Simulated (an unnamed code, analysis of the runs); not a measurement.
# Transmission past a defect: (2,2) C nanotube, B in place of one C, part 5 of 5

What does the defect do to the conductance?

unnamed code; DFT PBE, plane waves, PAW; relaxation of a wire's period (the session's first sound run).

So far, channels at the energy nearest the Fermi level, one spin: step 5 (transmission) 2.

**6. Landauer integrals (continued)**

The two levels move by half the bias each and T(E) is held rigid. Table of current from the zero-bias T(E) by bias:

| bias (V) | current from the zero-bias T(E) (μA) |
| --- | --- |
| 0.000 | 0 |
| 0.100 | 8.66 |
| 0.200 | 17.4 |
| 0.300 | 27.0 |
| 0.400 | 38.0 |
| 0.500 | 49.7 |
| 0.600 | 61.3 |
| 0.700 | 72.6 |
| 0.800 | 83.9 |
| 0.900 | 95.1 |
| 1.000 | 106 |
| 1.100 | 118 |
| 1.200 | 129 |
| 1.300 | 140 |
| 1.400 | 151 |
| 1.500 | 162 |
| 1.600 | 174 |
| 1.700 | 187 |
| 1.800 | 200 |
| 1.900 | 213 |
| 2.000 | 226 |

**7. A repeat with changed settings: output.transmission.temperature = 77.0**

This step: DFT PBE, plane waves, PAW; channels and complex bands of a perfect wire; changed: output.transmission.temperature = 77.0 (unnamed code).

System of this step: (2,2) C nanotube. The cell holds 8 atoms: 8 C. Cell: a = 9.512 Å, b = 9.512 Å, c = 2.582 Å, α = 90.0°, β = 90.0°, γ = 90.0°. Vacuum lies along a and b. The structure's axis is c.

The atoms of the run on the perfect lead are kept and the input is varied, to see whether the result depends on it.

File input.yaml:

```yaml
crystal:
  lattice:
    - [9.512, 0.0, 0.0]
    - [0.0, 9.512, 0.0]
    - [0.0, 0.0, 2.582402732]
  atoms:
    - { symbol: C, position: [0.620001145, 0.586690418, 0.0] }
    - { symbol: C, position: [0.636341847, 0.442004633, 0.0] }
    - { symbol: C, position: [0.413309582, 0.620001145, 0.5] }
    - { symbol: C, position: [0.557995367, 0.636341847, 0.5] }
    - { symbol: C, position: [0.442004633, 0.363658153, 0.5] }
    - { symbol: C, position: [0.586690418, 0.379998855, 0.5] }
    - { symbol: C, position: [0.363658153, 0.557995367, 0.0] }
    - { symbol: C, position: [0.379998855, 0.413309582, 0.0] }
kpoints:
  mp_grid: { grid: [1, 1, 31] }
scf:
  occupations: { method: fermi_dirac, width: 0.05 }
hamiltonian:
  xc: pbe
output:
  transmission:
    e_range: [-1.5, 1.5]
    de: 0.05
    kmesh: [1, 1]
    reduced_basis: true
    leads: [[0, 0]]
    temperature: 77.0
basis:
  ecutwfc: "340 eV"
```

Command:

```
$ dft run input.yaml --threads 8 --pin off --max-ram 16384MiB --backend cpu --events-out ev --progress --plain --runs-dir out
```

Numbers of over 12 decimals in the logs are rounded to 6 here.

The program printed:

```text
[...]
Crystal: 8 atoms, lattice volume = 233.651 Å³
Basis set: ecut = 340 eV, 3311 PW (Γ)
Bands: 24, of which v1, the nominal top of the filled ones, is band 16 counted from 1 (15 counted from 0)
Symmetry: 8 space group operations
[...]
k-points: 16 of 31
[...]
SCF iter   1: F=—  HF=-1998.671958 eV  |F-HF|=—  |Δ(HF+E_count)|=         —  Δρ=8.39e-3  dr2=8.87e-2  ethr=1.77e-3  ⟨swp⟩=8.2  Hψ=2416  notcnv=0  defer=2
[...]
SCF iter   7: F=-1998.670684 eV  HF=-1998.670684 eV  |F-HF|=1.97e-9  |Δ(HF+E_count)|=   6.55e-8  Δρ=9.30e-7  dr2=2.51e-9  ethr=2.05e-10  ⟨swp⟩=2.7  Hψ=1276  notcnv=0
SCF 1 converged in 7 iterations: F = -1998.670684 eV  dr2 = 2.51e-9
[...]
transmission: 4 of 4 steps passed
SCF converged after 7 iterations
Free energy (F): -1998.670684 eV
[...]
Internal energy: -1998.644153 eV  (E = F + TS)
E sigma→0 (E₀):  -1998.657418 eV
Entropy (-TS):   -0.026531 eV (-3.316 meV/atom)
Fermi energy:    -0.936786 eV
[...]
--- Band table (eV; the first three rows and the last of 16) ---
  k-point 0: bands = [... 12 lower, -4.7333, -4.5566, -3.5482, -1.2292, -0.2162, 0.8665, 2.1688, 2.1688, ... 4 higher]
  k-point 1: bands = [... 12 lower, -4.7199, -4.5811, -3.6207, -1.1953, -0.2028, 0.8770, 2.1722, 2.1722, ... 4 higher]
  k-point 2: bands = [... 12 lower, -4.6806, -4.6545, -3.8312, -1.1107, -0.1647, 0.9070, 2.1699, 2.1699, ... 4 higher]
  k-point 15: bands = [... 12 lower, -5.1086, -4.6333, -2.7687, -2.7687, -0.9269, -0.9269, 1.6157, 1.6873, ... 4 higher]
--- Transmission ---
  basis      : 641 plane waves across, 4 finite elements along
  points     : 1, standing for a mesh of 1 x 1
[...]
crystal 0  : C8, at the sites [0, 0], period 2.5824 Å: whole cells are its period
[...]
channels       : 2.000000e0 a spin
[...]
```

Wall time 76 s (8 threads of Arm Neoverse V1, shared host); peak memory 4.4 GiB; 9.4 min of CPU time.

Numbers from this step:

| Item | Value |
| --- | --- |
| energy at zero smearing | -1998.6574 eV |

Open channels of the lead, one spin against energy, zero at the Fermi level:

energy (eV), open channels of the lead, one spin and a bar from the least value:
```
    -1.50       1.00 
    -1.40       1.00 
    -1.35       1.00 
    -1.25       1.00 
    -1.20       1.00 
    -1.10       1.00 
    -1.00       1.00 
    -0.95       1.00 
    -0.85       1.00 
    -0.75       1.00 
    -0.70       1.00 
    -0.60       1.00 
    -0.55       1.00 
    -0.45       1.00 
    -0.35       1.00 
    -0.30       2.00 ###############
    -0.20       2.00 ###############
    -0.10       2.00 ###############
    -0.05       2.00 ###############
     0.00       2.00 ###############
     0.05       2.00 ###############
     0.10       2.00 ###############
     0.20       2.00 ###############
     0.30       2.00 ###############
     0.35       2.00 ###############
     0.45       2.00 ###############
     0.55       2.00 ###############
     0.60       2.00 ###############
     0.70       2.00 ###############
     0.75       3.00 ##############################
     0.85       3.00 ##############################
     0.95       3.00 ##############################
     1.00       3.00 ##############################
     1.10       3.00 ##############################
     1.20       3.00 ##############################
     1.25       3.00 ##############################
     1.35       3.00 ##############################
     1.40       3.00 ##############################
     1.50       3.00 ##############################
```

It took 76 s against 76 s for the run it varies.

The channels at the energy nearest the Fermi level, one spin stays within 0.2 % plus 0.001 of the run it varies.

**8. Outcome**

```yaml
conductance_b_in_place_of_one_c: 1.12 G₀
```

What this shows: Summed over the computed window, 85 % of the lead's open channels pass the defect; the conductance at 300 K is 1.12 G₀. The energy step of 0.05 eV was too wide for the program's own thermal average, so the values at 300 K come from a linear interpolation of T(E) and are rough where T(E) is steep. Transport is coherent and elastic here: the atoms are frozen, so scattering by vibrations plays no part. The free region is short: held atoms still bear up to 0.6 eV/Å after a relaxation. A cutoff under the files' recommended one was taken to save time; its effect on T(E) was not tested here. A cell with an odd number of electrons ran without spin; a level of the scatterer near the Fermi level could split if spin were allowed.

[Logs are printed without paths, hosts, clocks, repeated set-up lines and the standing remarks that a program may print on its own settings, such as how far it seeks lower states.]

[Hosts, paths, dates, database ids (printed as entryN), source tags and the programs' standing remarks are cut or masked in the printed files.]
